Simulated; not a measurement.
# Simulated STM of Ir(100)-(2x1) missing row, part 3 of 3

Aim: Tersoff-Hamann images and vacuum spectra of Ir(100)-(2x1) missing row.

Plane-wave DFT, LDA, built-in PAW (the session's first sound run).

So far, work function, upper face (eV): step 2 (relaxing the slab) 5.44; step 3 (band densities for the images) 5.46.

## 5. Varying the input

This step: plane-wave DFT, LDA, built-in PAW; Tersoff-Hamann images, but for the change named below.

Another changed input: it repeats the earlier run that gave the images with accuracy to low and hamiltonian.hubbard to sites: [species: Ir, l: d, u_eff: 5.0], double_counting: fll; its output block differs too.

input.yaml reads:

```yaml
crystal:
  lattice:
    - [5.4305800795, 0.0, 0.0]
    - [0.0, 2.7152900398, 0.0]
    - [0.0, 0.0, 22.76]
  atoms:
    - { symbol: Ir, position: [0.25, 0.5, 0.3734622144] }
    - { symbol: Ir, position: [0.75, 0.5, 0.3734622144] }
    - { symbol: Ir, position: [0.0, 0.0, 0.4578207381] }
    - { symbol: Ir, position: [0.5, 0.0, 0.4578207381] }
    - { symbol: Ir, position: [0.263188741, 0.5, 0.5410910007] }
    - { symbol: Ir, position: [0.736811259, 0.5, 0.5410910007] }
    - { symbol: Ir, position: [0.0, 0.0, 0.6117272574] }
kpoints:
  mp_grid: { grid: [12, 22, 1] }
hamiltonian:
  xc: lda
  hubbard: { sites: [{ species: Ir, l: d, u_eff: 5.0 }], double_counting: fll }
scf:
  occupations: { method: fermi_dirac, width: 0.05 }
  convergence: { dr2_threshold: 1.0e-09 }
  n_extra_bands: 17
efield:
  axis: 3
  dipole_correction: true
  ramp_position: 0.97
  ramp_width: 0.06
output:
  band_densities: [{ e_range: [-0.4, 0] }, { e_range: [0, 0.4] }]
  write_potential: true
  write_density: true
  volumetric_format: npy
accuracy: low
```

Launch:

```
$ dft run input.yaml --threads 2 --pin off --max-ram 3072MiB --backend cpu --events-out ev --progress --plain --runs-dir out
```

Numbers of over 12 decimals in the logs are rounded to 6 here.

Log:

```text
Ir: projections on atomic orbitals take those of the free atom [Kr 4d10 4f14] 5s2 5p6 5d7 6s2, of charge +0.00 (hamiltonian.pseudopotentials.projection_atoms); the dataset's partial waves leave at most 8.4e-5 of an orbital's norm unspanned inside its sphere
[...]
Crystal: 7 atoms, lattice volume = 335.610 Å³
Basis set: ecut = 420 eV, 6587 PW (Γ)
Bands: 77, of which v1, the nominal top of the filled ones, is band 60 counted from 1 (59 counted from 0)
Symmetry: 4 space group operations
[...]
k-points: 84 of 264
[...]
SCF iter   1: F=—  HF=-81607.465215 eV  |F-HF|=—  |Δ(HF+E_count)|=         —  Δρ=2.49e-2  dr2=6.62e0  ethr=3.10e-3  p=0.000 e·Å  D=4.94e-7 V/Å  ΔV_dip=-0.00 eV  dr2_dipole=6.58e-1  V_vac-E_F(+/−)=7.87/7.87 eV  ⟨swp⟩=8.5  Hψ=29812  notcnv=0  defer=173
[...]
SCF iter  21: F=-81608.461381 eV  HF=-81608.461381 eV  |F-HF|=4.66e-10  |Δ(HF+E_count)|=  7.86e-10  Δρ=4.51e-7  dr2=9.77e-10  ethr=1.00e-12  p=0.063 e·Å  D=3.40e-2 V/Å  ΔV_dip=-0.77 eV  dr2_dipole=4.75e-12  V_vac-E_F(+/−)=5.86/6.64 eV  ⟨swp⟩=13.1  Hψ=26548  notcnv=0
SCF 1 converged in 21 iterations: F = -81608.461381 eV  dr2 = 9.77e-10
[...]
SCF converged after 21 iterations
Free energy (F): -81608.461381 eV
[...]
Internal energy: -81608.395842 eV  (E = F + TS)
E sigma→0 (E₀):  -81608.428611 eV
Entropy (-TS):   -0.065539 eV (-9.363 meV/atom)
Fermi energy:    2.695021 eV
Dipole field:    D = 0.034003 V/Å  (p = 0.063065 e·Å, saw-weighted, corrected)
Work function:   Φ+ = 5.8640 eV   Φ− = 6.6379 eV
[...]
--- Band table (eV; the first three rows and the last of 84) ---
  k-point 0: bands = [... 56 lower, 2.1526, 2.4684, 2.5217, 2.6198, 3.0620, 3.4247, 3.6242, 3.9827, ... 13 higher]
  k-point 1: bands = [... 56 lower, 2.2003, 2.2309, 2.5062, 2.8189, 3.0331, 3.0902, 3.5302, 3.8717, ... 13 higher]
  k-point 2: bands = [... 56 lower, 2.0938, 2.3130, 2.4791, 2.7541, 2.7716, 3.1133, 3.3385, 3.5505, ... 13 higher]
  k-point 83: bands = [... 56 lower, 2.4776, 2.5215, 2.9581, 3.7873, 3.8681, 3.9040, 4.0040, 6.9037, ... 13 higher]
Occupation matrices written to <dir>
--- Band densities, each state counted as filled ---
  window                                       electrons  max residual (eV)  cut levels
  e_range: [-0.4, 0]                            3.681818             4.6e-6           0
  e_range: [0, 0.4]                             2.810606             1.7e-5           0
```

Wall time 6.4 min (2 threads of Arm Neoverse N1, shared host); peak memory 2.7 GiB.

| quantity | this run | earlier run | difference |
| --- | --- | --- | --- |
| work function, upper face (eV) | 5.864 | 5.456 | 0.41 |
| work function, lower face (eV) | 6.638 | 5.856 | 0.78 |
| dipole along the normal (e·Å) | 0.06306 | 0.03260 | 0.030 |
| decay constant at -0.4 V (Å⁻¹) | 1.325 | 1.287 | 0.038 |
| corrugation at -0.4 V, setpoint from 3 Å (Å) | 1.385 | 1.645 | -0.26 |
| decay constant at +0.4 V (Å⁻¹) | 1.287 | 1.245 | 0.041 |
| corrugation at +0.4 V, setpoint from 3 Å (Å) | 0.9179 | 0.9289 | -0.011 |

What moves beyond 0.01 in its unit (for the dipole 0.5 % and 5e-5 e·Å, for corrugations under 0.1 Å a tenth of their size): dipole along the normal (+0.0305 e·Å), work function, lower face (+0.782 eV), work function, upper face (+0.408 eV), corrugation at -0.4 V, setpoint from 3 Å (-0.26 Å) and decay constant at +0.4 V (+0.0413 Å⁻¹), among others.

The change shows in the results, which are not taken further.

## 6. Summary of results

```yaml
work_function: 5.46 eV
filled_states_sample_bias_minus_0p05_v_setpoint_the_mean_density_at_3_a: corrugation 1.4 Å, highest over Ir
filled_states_sample_bias_minus_0p05_v_setpoint_the_mean_density_at_5_a: corrugation 0.55 Å, highest over Ir
filled_states_sample_bias_minus_0p4_v_setpoint_the_mean_density_at_3_a: corrugation 1.6 Å, highest over Ir
filled_states_sample_bias_minus_0p4_v_setpoint_the_mean_density_at_5_a: corrugation 0.69 Å, highest over Ir
filled_states_sample_bias_minus_1p2_v_setpoint_the_mean_density_at_3_a: corrugation 1.3 Å, highest over Ir
filled_states_sample_bias_minus_1p2_v_setpoint_the_mean_density_at_5_a: corrugation 0.60 Å, highest over Ir
empty_states_sample_bias_plus_0p05_v_setpoint_the_mean_density_at_3_a: corrugation 1.2 Å, highest over Ir
empty_states_sample_bias_plus_0p05_v_setpoint_the_mean_density_at_5_a: corrugation 0.47 Å, highest over Ir
empty_states_sample_bias_plus_0p4_v_setpoint_the_mean_density_at_3_a: corrugation 0.93 Å, highest over Ir
empty_states_sample_bias_plus_0p4_v_setpoint_the_mean_density_at_5_a: corrugation 0.35 Å, highest over Ir
empty_states_sample_bias_plus_1p2_v_setpoint_the_mean_density_at_3_a: corrugation 0.96 Å, highest over Ir
empty_states_sample_bias_plus_1p2_v_setpoint_the_mean_density_at_5_a: corrugation 0.39 Å, highest over Ir
```

What this shows: The bright spots lie over Ir in the filled states and over Ir in the empty states, with corrugations from 0.35 to 1.6 Å. Between 3 and 5 Å the density falls as exp(−2κz) with κ from 1.21 to 1.31 Å⁻¹, so the current drops by a factor of 11 to 14 per ångström. Windows of 0.1 eV or less hold few states of the mesh, so their images are sensitive to sampling. The Tersoff-Hamann model takes an s-wave tip and leaves out forces between tip and sample. The in-plane cell was held at the value typed in, not relaxed. Spin-orbit coupling is left out, which matters for the bands of elements this heavy.

[Logs are printed without paths, hosts, clocks, repeated set-up lines and the standing remarks that a program may print on its own settings, such as how far it seeks lower states.]

[Hosts, paths, dates, database ids (printed as entryN), source tags and the programs' standing remarks are cut or masked in the printed files.]
